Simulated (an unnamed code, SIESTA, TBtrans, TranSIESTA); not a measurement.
# Transport through Pb(111) with the stacking steps - - - -

Aim: how much does the transmission of Pb(111) with the stacking steps - - - - hang on the level of theory, and what does each level cost? The current runs along the third cell vector; the first and last atoms are layers of the leads.

Program: SIESTA 5.4.2, TranSIESTA 5.4.2, TBtrans 5.4.2 and the unnamed code. Level of theory: PBE, numerical atomic orbitals (DZP), PseudoDojo norm-conserving files converted to PSML; other levels are named step by step, in the first sound run; inputs show where later runs differ. Results are calculated unless marked as measured.

## Step 1: Starting point

The cell holds 17 atoms: 17 Pb. Its edges and angles: a = 3.557 Å, b = 3.557 Å, c = 49.369 Å, α = 90.0°, β = 90.0°, γ = 60.0°. Regions: left electrode layer, 3 atoms (3 Pb); scattering region, 11 atoms (11 Pb); right electrode layer, 3 atoms (3 Pb). The structure's axis is c.

Coordinates:

```cif
data_structure
_symmetry_space_group_name_H-M 'P 1'
_symmetry_Int_Tables_number 1
_cell_length_a 3.5567
_cell_length_b 3.5567
_cell_length_c 49.3692
_cell_angle_alpha 90.000
_cell_angle_beta 90.000
_cell_angle_gamma 60.000
_cell_volume 540.87
loop_
_atom_site_label
_atom_site_type_symbol
_atom_site_fract_x
_atom_site_fract_y
_atom_site_fract_z
_atom_site_occupancy
Pb1 Pb 0.00000 0.00000 0.02941 1
Pb2 Pb 0.33333 0.33333 0.08824 1
Pb3 Pb 0.66667 0.66667 0.14706 1
Pb4 Pb 0.00000 0.00000 0.20588 1
Pb5 Pb 0.33333 0.33333 0.26471 1
Pb6 Pb 0.66667 0.66667 0.32353 1
Pb7 Pb 0.33333 0.33333 0.38235 1
Pb8 Pb 0.00000 0.00000 0.44118 1
Pb9 Pb 0.66667 0.66667 0.50000 1
Pb10 Pb 0.33333 0.33333 0.55882 1
Pb11 Pb 0.66667 0.66667 0.61765 1
Pb12 Pb 0.00000 0.00000 0.67647 1
Pb13 Pb 0.33333 0.33333 0.73529 1
Pb14 Pb 0.66667 0.66667 0.79412 1
Pb15 Pb 0.00000 0.00000 0.85294 1
Pb16 Pb 0.33333 0.33333 0.91176 1
Pb17 Pb 0.66667 0.66667 0.97059 1
```

## Step 2: One principal layer of the lead

The half-infinite leads enter through self-energies, which come from the Hamiltonian of one bulk principal layer. This run also gives the lead's Fermi level, to which the junction is matched.

Input file ELEC.fdf:

```
SystemLabel ELEC
NumberOfAtoms 3
NumberOfSpecies 1
%block ChemicalSpeciesLabel
  1 82 Pb
%endblock ChemicalSpeciesLabel
LatticeConstant 1.0 Ang
%block LatticeVectors
  3.556747 0.000000 0.000000
  1.778374 3.080233 0.000000
  0.000000 0.000000 8.712216
%endblock LatticeVectors
AtomicCoordinatesFormat Ang
%block AtomicCoordinatesAndAtomicSpecies
  0.000000 0.000000 1.452036 1
  1.778374 1.026744 4.356108 1
  3.556747 2.053489 7.260180 1
%endblock AtomicCoordinatesAndAtomicSpecies
XC.Functional GGA
XC.Authors PBE
PAO.BasisSize DZP
PAO.EnergyShift 0.01 Ry
PAO.SplitNorm 0.15
Mesh.Cutoff 250 Ry
ElectronicTemperature 300 K
Spin non-polarized
MaxSCFIterations 200
SCF.MustConverge true
SCF.DM.Tolerance 0.0001
SCF.H.Tolerance 0.001 eV
SCF.Mixer.Method Pulay
SCF.Mixer.Weight 0.05
SCF.Mixer.History 10
WriteMullikenPop 1
%block kgrid.MonkhorstPack
  8 0 0 0.0
  0 8 0 0.0
  0 0 12 0.0
%endblock kgrid.MonkhorstPack
Diag.ParallelOverK true
TS.HS.Save true
TS.DE.Save true
```

Started as:

```
$ OMP_NUM_THREADS=1 mpirun -n 4 siesta ELEC.fdf > dzp.lead.out
```

What it wrote:

```text
[set-up: chosen lines alone; mixer, timer, moment and ruler lines and repeats of a warning are left out throughout]
                           *  WELCOME TO SIESTA  *
reinit: Reading from file ELEC.fdf
reinit: System Label: ELEC
Semicore shell(s) with 10 electrons included in the valence for Pb
%block PAO.Basis                 # Define Basis set
# WARNING: This information might be incomplete!
Pb                    4                    # Species label, number of l-shells
 n=6   0   2                         # n, l, Nzeta
   5.458      3.944
   1.000      1.000
 n=6   1   2                         # n, l, Nzeta
   7.641      5.652
   1.000      1.000
 n=5   2   1                         # n, l, Nzeta
   3.677
   1.000
 n=6   2   1                         # n, l, Nzeta
   7.641
   1.000
%endblock PAO.Basis
siesta: System type = bulk
initatomlists: Number of atoms, orbitals, and projectors:      3    54    54
redata: Spin configuration                          = none
redata: Mesh Cutoff                                 =   250.0000 Ry
redata: Max. number of SCF Iter                     =      200
Total number of electrons:    42.000000
siesta: k-grid: Number of k-points = 424
Attempting to read DM from file... Failed...
InitMesh: MESH = 30 x 30 x 90 = 81000
InitMesh: Mesh cutoff (required, used) =   250.000   262.167 Ry
[...]
iscf     Eharris(eV)        E_KS(eV)     FreeEng(eV)     dDmax    Ef(eV) dHmax(eV)
   scf:    1    -5745.546641    -5742.723402    -5742.726873  0.570394 -2.937749  2.752576
   scf:    2    -5742.855246    -5742.789695    -5742.793188  0.013260 -2.954344  2.556273
   scf:    3    -5743.478143    -5743.188283    -5743.192685  0.144476 -3.173469  0.051900
   scf:    4    -5743.185290    -5743.187067    -5743.191554  0.008978 -3.191943  0.142008
   scf:    5    -5743.189409    -5743.188369    -5743.192788  0.006444 -3.184946  0.016920
   scf:    6    -5743.188417    -5743.188395    -5743.192805  0.000768 -3.184091  0.002171
   scf:    7    -5743.188398    -5743.188397    -5743.192805  0.000075 -3.184047  0.000715
SCF Convergence by DM+H criterion
max |DM_out - DM_in|         :     0.0000753683
max |H_out - H_in|      (eV) :     0.0007151718
SCF cycle converged after 7 iterations
[...]
siesta: E_KS(eV) =            -5743.1884
[...]
Max    0.000001    constrained
[...]
siesta: Final energy (eV):
siesta:  Band Struct. =    -711.691123
siesta:       Kinetic =    2800.461458
siesta:       Hartree =    1054.896108
siesta:         Edftu =       0.000000
siesta:       Eso     =       0.000000
siesta:    Ext. field =       0.000000
siesta:         Exch. =   -1524.682756
siesta:         Corr. =    -104.254644
siesta:     Bulk bias =       0.000000
siesta:   Exch.-corr. =   -1628.937399
siesta:  Ion-electron =   -4697.634929
siesta:       Ion-ion =   -3271.973634
siesta:       Ekinion =       0.000000
siesta: D3 dispersion =       0.000000
siesta:         Total =   -5743.188397
siesta:         Fermi =      -3.184047
[...]
WARNING: BASIS_ENTHALPY and BASIS_HARRIS_ENTHALPY files are deprecated. They will be removed in future releases.
[...]
Mulliken Atomic Populations:
Atom #   charge [q] valence [e]  Species
     1    -0.000000   14.000000  Pb
     2     0.000000   14.000000  Pb
     3     0.000000   14.000000  Pb
--------------------
 Total     0.000000
[...]
Job completed
Job completed
```

The job ended after 4.6 s (4 MPI ranks of Arm Neoverse V2, shared host; peak memory 0.71 GiB).

This step gave:

| Quantity | Value |
| --- | --- |
| free energy | -5743.1928 eV |
| Fermi energy | -3.184 eV |
| orbitals | 54 |
| largest coupling past the next principal layer | 0 eV |

SIESTA lists orbital radii in bohr. The longest on the lead's atoms, 7.64 bohr, is 4.04 Å, so two such orbitals overlap up to 8.09 Å; the nearest atoms of layers two apart are 11.80 Å apart. The projectors of the pseudopotentials let the Hamiltonian reach a little farther than the overlap.

A principal layer may touch only the next one. The stored Hamiltonian has no element past the next layer.

## Step 3: Self-consistent junction, 0 V, case PBE, DZP

This step: PBE, numerical atomic orbitals (DZP), PseudoDojo norm-conserving files converted to PSML; open system by non-equilibrium Green functions (TranSIESTA 5.4.2).

Now the junction itself. A periodic cycle gives a start, then the density is found from Green functions with open boundaries, summed on a complex contour that starts below the deepest valence shell.

Input file DEV.fdf:

```
SystemLabel DEV
NumberOfAtoms 17
NumberOfSpecies 1
%block ChemicalSpeciesLabel
  1 82 Pb
%endblock ChemicalSpeciesLabel
LatticeConstant 1.0 Ang
%block LatticeVectors
  3.556747 0.000000 0.000000
  1.778374 3.080233 0.000000
  0.000000 0.000000 49.369222
%endblock LatticeVectors
AtomicCoordinatesFormat Ang
%block AtomicCoordinatesAndAtomicSpecies
  0.000000 0.000000 1.452036 1
  1.778374 1.026744 4.356108 1
  3.556747 2.053489 7.260180 1
  0.000000 0.000000 10.164251 1
  1.778374 1.026744 13.068323 1
  3.556747 2.053489 15.972395 1
  1.778374 1.026744 18.876467 1
  0.000000 0.000000 21.780539 1
  3.556747 2.053489 24.684611 1
  1.778374 1.026744 27.588683 1
  3.556747 2.053489 30.492754 1
  0.000000 0.000000 33.396826 1
  1.778374 1.026744 36.300898 1
  3.556747 2.053489 39.204970 1
  0.000000 0.000000 42.109042 1
  1.778374 1.026744 45.013114 1
  3.556747 2.053489 47.917186 1
%endblock AtomicCoordinatesAndAtomicSpecies
XC.Functional GGA
XC.Authors PBE
PAO.BasisSize DZP
PAO.EnergyShift 0.01 Ry
PAO.SplitNorm 0.15
Mesh.Cutoff 250 Ry
ElectronicTemperature 300 K
Spin non-polarized
MaxSCFIterations 200
SCF.MustConverge true
SCF.DM.Tolerance 0.002
SCF.H.Tolerance 0.03 eV
TS.SCF.DM.Tolerance 0.0001
TS.SCF.H.Tolerance 2.205e-04 Ry
SCF.Mixer.Method Pulay
SCF.Mixer.Weight 0.05
SCF.Mixer.History 10
WriteMullikenPop 1
%block kgrid.MonkhorstPack
  8 0 0 0.0
  0 8 0 0.0
  0 0 2 0.0
%endblock kgrid.MonkhorstPack
%block TS.Elecs
  Left
  Right
%endblock TS.Elecs
%block TS.Elec.Left
  HS ELEC.TSHS
  DM-init bulk
  chemical-potential Left
  semi-inf-direction -A3
  electrode-position 1
  bulk true
  Eta 0.0001 eV
  Out-of-core true
  tbt.Out-of-core false
%endblock TS.Elec.Left
%block TS.Elec.Right
  HS ELEC.TSHS
  DM-init bulk
  chemical-potential Right
  semi-inf-direction +A3
  electrode-position end -1
  bulk true
  Eta 0.0001 eV
  Out-of-core true
  tbt.Out-of-core false
%endblock TS.Elec.Right
%block TS.ChemPots
  Left
  Right
%endblock TS.ChemPots
%block TS.ChemPot.Left
  mu V/2
  contour.eq
    begin
      C-Left
      T-Left
    end
%endblock TS.ChemPot.Left
%block TS.Contour.C-Left
  part circle
  from -40.0 eV + V/2 to -10 kT + V/2
  points 25
  method g-legendre
%endblock TS.Contour.C-Left
%block TS.Contour.T-Left
  part tail
  from prev to inf
  points 10
  method g-fermi
%endblock TS.Contour.T-Left
%block TS.ChemPot.Right
  mu -V/2
  contour.eq
    begin
      C-Right
      T-Right
    end
%endblock TS.ChemPot.Right
%block TS.Contour.C-Right
  part circle
  from -40.0 eV - V/2 to -10 kT - V/2
  points 25
  method g-legendre
%endblock TS.Contour.C-Right
%block TS.Contour.T-Right
  part tail
  from prev to inf
  points 10
  method g-fermi
%endblock TS.Contour.T-Right
TS.Elecs.Neglect.Principal true
TS.Contours.Eq.Pole 2.5 eV
%block TS.Contours.nEq
  neq
%endblock TS.Contours.nEq
%block TS.Contour.nEq.neq
  part line
  from -|V|/2 - 5 kT to |V|/2 + 5 kT
  delta 0.02 eV
  method mid-rule
%endblock TS.Contour.nEq.neq
Diag.ParallelOverK true
SaveElectrostaticPotential true
DM.UseSaveDM true
SolutionMethod transiesta
TS.Voltage 0 eV
TS.SCF.dQ.Converge false
TS.Contours.nEq.Eta 0.005 eV
```

Started as:

```
$ OMP_NUM_THREADS=1 mpirun -n 4 siesta DEV.fdf > dzp.scf0.out
```

What it wrote:

```text
[set-up: chosen lines alone; mixer, timer, moment and ruler lines and repeats of a warning are left out throughout]
                           *  WELCOME TO SIESTA  *
reinit: Reading from file DEV.fdf
reinit: System Label: DEV
Semicore shell(s) with 10 electrons included in the valence for Pb
# WARNING: This information might be incomplete!
siesta: System type = bulk
initatomlists: Number of atoms, orbitals, and projectors:     17   306   306
redata: Spin configuration                          = none
redata: Mesh Cutoff                                 =   250.0000 Ry
redata: Max. number of SCF Iter                     =      200
Total number of electrons:   238.000000
siesta: k-grid: Number of k-points = 77
Electrode: Left has very few k-points in the semi-infinite direction, at least 20 is recommended.
ts: Voltage                                         =    0.0000 Volts
ts: Electronic temperature                          =  300.000000 K
ts: Solution method                                 =    BTD
ts:           >> Electrodes <<
ts: >> Left
ts:   Semi-infinite direction for electrode         = negative wrt. E3
ts:   Chemical shift                                =    0.000000 eV
ts:   Electronic temperature                        =  300.000000 K
ts:   Bulk H, S in electrode region                 =    T
ts: >> Right
ts:   Semi-infinite direction for electrode         = positive wrt. E3
ts:   Chemical shift                                =    0.000000 eV
ts:   Electronic temperature                        =  300.000000 K
ts:   Bulk H, S in electrode region                 =    T
ts:            >> Residual contour <<
ts:    Number of poles                              =   16
ts:          >> Equilibrium contour <<
 Left principal cell is perfect!
 Right principal cell is perfect!
Attempting to read DM, EDM from TSDE file... Failed...
Attempting to read DM from file... Failed...
transiesta: Initialization run using siesta
InitMesh: MESH = 30 x 30 x 480 = 432000
InitMesh: Mesh cutoff (required, used) =   250.000   261.259 Ry
[...]
iscf     Eharris(eV)        E_KS(eV)     FreeEng(eV)     dDmax    Ef(eV) dHmax(eV)
   scf:    1   -32557.927104   -32542.026078   -32542.043306  0.569444 -2.949437  3.434060
   scf:    2   -32535.272016   -32540.105246   -32540.120687  0.024677 -2.916599 29.743099
   scf:    3   -32543.061311   -32541.875029   -32541.891761  0.005672 -2.955961 16.343985
   scf:    4   -32545.407291   -32544.158780   -32544.175387  0.088675 -3.326321  2.237141
   scf:    5   -32544.999035   -32544.617418   -32544.633126  0.044698 -3.533648  1.726711
   scf:    6   -32544.716815   -32544.692402   -32544.707356  0.019325 -3.617944  1.324591
   scf:    7   -32544.701068   -32544.698940   -32544.713732  0.005111 -3.636221  0.369328
   scf:    8   -32544.699672   -32544.699728   -32544.714526  0.000512 -3.634552  0.289069
   scf:    9   -32544.699550   -32544.699975   -32544.714786  0.000672 -3.637287  0.158036
   scf:   10   -32544.694930   -32544.698719   -32544.713475  0.000713 -3.640293  0.614428
   scf:   11   -32544.700678   -32544.700093   -32544.714899  0.000619 -3.639614  0.178173
   scf:   12   -32544.700195   -32544.700197   -32544.715021  0.000162 -3.640139  0.013058
SCF Convergence by DM+H criterion
max |DM_out - DM_in|         :     0.0001617114
max |H_out - H_in|      (eV) :     0.0130578865
SCF cycle converged after 12 iterations
[...]
*  WELCOME TO TRANSIESTA  *
[...]
transiesta: Initializing bulk DM in electrodes.
[...]
transiesta: Charge distribution, target =    238.00000
Total charge                  [Q]  :    237.99776
Device                        [D]  :    153.44966
Left                          [E1] :    41.44715
Left                 / device [C1] :     0.54973
Right                         [E2] :    41.44715
Right                / device [C2] :     0.55122
Other                         [O]  :      0.55285
Excess charge                [dQ]  : -2.24151E-03
ts-q:         D        E1        C1        E2        C2         dQ
ts-q:   153.453    41.447     0.562    41.447     0.548  0.980E-02
[...]
iscf     Eharris(eV)        E_KS(eV)     FreeEng(eV)     dDmax    Ef(eV) dHmax(eV)
ts-scf:    1   -35810.797154   -35810.726807   -35810.726807  0.003591 -3.640139  0.768755
ts-q:   153.342    41.447     0.364    41.447     0.648 -0.198E+00
ts-scf:    2   -35796.039192   -35805.615659   -35805.615659  0.057562 -3.640139 19.475921
ts-q:   153.369    41.447     0.562    41.447     0.537 -0.848E-01
ts-scf:    3   -35810.895018   -35810.285535   -35810.285535  0.062862 -3.640139  3.679457
ts-q:   153.449    41.447     0.569    41.447     0.563  0.278E-01
ts-scf:    4   -35811.737399   -35810.970222   -35810.970222  0.012253 -3.640139  1.514143
ts-q:   153.445    41.447     0.556    41.447     0.548 -0.416E-02
ts-scf:    5   -35810.283364   -35810.642163   -35810.642163  0.006718 -3.640139  0.237547
ts-q:   153.446    41.447     0.553    41.447     0.554 -0.371E-03
ts-scf:    6   -35810.707130   -35810.674793   -35810.674793  0.002155 -3.640139  0.205432
ts-q:   153.446    41.447     0.554    41.447     0.552 -0.256E-03
ts-scf:    7   -35810.676470   -35810.675813   -35810.675813  0.000854 -3.640139  0.030670
ts-q:   153.447    41.447     0.553    41.447     0.552 -0.111E-02
ts-scf:    8   -35810.651909   -35810.664059   -35810.664059  0.000335 -3.640139  0.047519
ts-q:   153.447    41.447     0.554    41.447     0.552 -0.278E-03
ts-scf:    9   -35810.682641   -35810.673169   -35810.673169  0.000240 -3.640139  0.016169
ts-q:   153.447    41.447     0.553    41.447     0.552 -0.268E-03
ts-scf:   10   -35810.671736   -35810.672452   -35810.672452  0.000133 -3.640139  0.025858
ts-q:   153.447    41.447     0.553    41.447     0.552 -0.749E-03
ts-scf:   11   -35810.662850   -35810.667760   -35810.667760  0.000163 -3.640139  0.042732
ts-q:   153.447    41.447     0.554    41.447     0.553  0.467E-03
ts-scf:   12   -35810.691073   -35810.679150   -35810.679150  0.000245 -3.640139  0.015395
ts-q:   153.447    41.447     0.553    41.447     0.552 -0.177E-03
ts-scf:   13   -35810.665696   -35810.672570   -35810.672570  0.000162 -3.640139  0.009704
ts-q:   153.447    41.447     0.553    41.447     0.552 -0.885E-04
ts-scf:   14   -35810.674217   -35810.673374   -35810.673374  0.000027 -3.640139  0.007079
ts-q:   153.447    41.447     0.553    41.447     0.552 -0.827E-04
ts-scf:   15   -35810.673876   -35810.673624   -35810.673624  0.000021 -3.640139  0.004791
ts-q:   153.447    41.447     0.554    41.447     0.552  0.582E-04
ts-scf:   16   -35810.676828   -35810.675194   -35810.675194  0.000024 -3.640139  0.001476
SCF Convergence by DM+H criterion
max |DM_out - DM_in|         :     0.0000239306
max |H_out - H_in|      (eV) :     0.0014758345
     Q(TS) - Q(dev)          :     0.0000582192
SCF cycle converged after 16 iterations
[...]
siesta: E_KS(eV) =           -32544.6879
[...]
Max    0.106243    constrained
[...]
Max    0.082046    constrained
[...]
transiesta: Charge distribution, target =    238.00000
Total charge                  [Q]  :    238.00006
Device                        [D]  :    153.44706
Left                          [E1] :    41.44715
Left                 / device [C1] :     0.55353
Right                         [E2] :    41.44715
Right                / device [C2] :     0.55232
Other                         [O]  :      0.55285
Excess charge                [dQ]  :  5.82192E-05
[...]
siesta: Final energy (eV):
siesta:  Band Struct. =   -4140.540335
siesta:       Kinetic =   15869.444985
siesta:       Hartree =    5870.178197
siesta:         Edftu =       0.000000
siesta:       Eso     =       0.000000
siesta:    Ext. field =       0.000000
siesta:         Exch. =   -8639.909498
siesta:         Corr. =    -590.780698
siesta:     Bulk bias =       0.000000
siesta:   Exch.-corr. =   -9230.690197
siesta:  Ion-electron =  -26512.538437
siesta:       Ion-ion =  -18541.082399
siesta:       Ekinion =       0.000000
siesta: D3 dispersion =       0.000000
siesta:         Total =  -32544.687851
ts:         E-dN  =       0.000000
ts:     Band Stru =   -2683.964223
ts:       Kinetic =   10272.230349
ts:      Ion-elec =  -24181.311144
ts:         Total =  -35810.675194
siesta:         Fermi =      -3.640139
siesta: Atomic forces (eV/Ang):
siesta:      1    0.000000    0.000000   -0.001290
siesta:      2   -0.000000    0.000001    0.003304
siesta:      3   -0.000002   -0.000002   -0.106243
siesta:      4    0.000000    0.000000    0.047382
siesta:      5   -0.000001    0.000000   -0.082046
siesta:      6   -0.000003   -0.000002   -0.003003
siesta:      7   -0.000001   -0.000000    0.074405
siesta:      8    0.000000    0.000000   -0.002485
siesta:      9    0.000001   -0.000000   -0.072778
siesta:     10    0.000003    0.000002    0.006270
siesta:     11    0.000001    0.000000    0.080363
siesta:     12   -0.000000   -0.000000   -0.054956
siesta:     13   -0.000000   -0.000000    0.012286
siesta:     14    0.000001   -0.000000    0.006663
siesta:     15    0.000003    0.000002    0.091880
siesta:     16   -0.000001    0.000000   -0.001173
siesta:     17    0.000000   -0.000001    0.001184
siesta: ----------------------------------------
siesta:    Tot    0.000000   -0.000000   -0.000238
[...]
WARNING: BASIS_ENTHALPY and BASIS_HARRIS_ENTHALPY files are deprecated. They will be removed in future releases.
[...]
Mulliken Atomic Populations:
Atom #   charge [q] valence [e]  Species
     1    -0.000000   14.000000  Pb
     2    -0.000054   14.000054  Pb
     3    -0.000283   14.000283  Pb
     4    -0.000949   14.000949  Pb
     5     0.002228   13.997772  Pb
     6    -0.002167   14.002167  Pb
     7     0.002388   13.997612  Pb
     8    -0.002361   14.002361  Pb
     9     0.002314   13.997686  Pb
    10    -0.002201   14.002201  Pb
    11     0.002200   13.997800  Pb
    12    -0.001307   14.001307  Pb
    13     0.000112   13.999888  Pb
    14    -0.000242   14.000242  Pb
    15     0.000286   13.999714  Pb
    16    -0.000021   14.000021  Pb
    17     0.000000   14.000000  Pb
--------------------
 Total    -0.000058
[...]
Job completed
Job completed
```

The job ended after 72 s (4 MPI ranks; peak memory 1 GiB).

Numbers from this step:

* orbitals: 306
* excess charge of the open region: 5.82e-5 e

The open region is not held to a fixed charge; it ends 5.8e-5 electron over neutrality, which is small.

(Continued in part 2 of 4.)

[Logs are printed without paths, hosts, clocks, repeated set-up lines and the standing remarks that a program may print on its own settings, such as how far it seeks lower states.]

[Hosts, paths, dates, database ids (printed as entryN), source tags and the programs' standing remarks are cut or masked in the printed files.]

[The hand estimate by Mott's formula is printed only where it lies within 25 % of the full integral.]
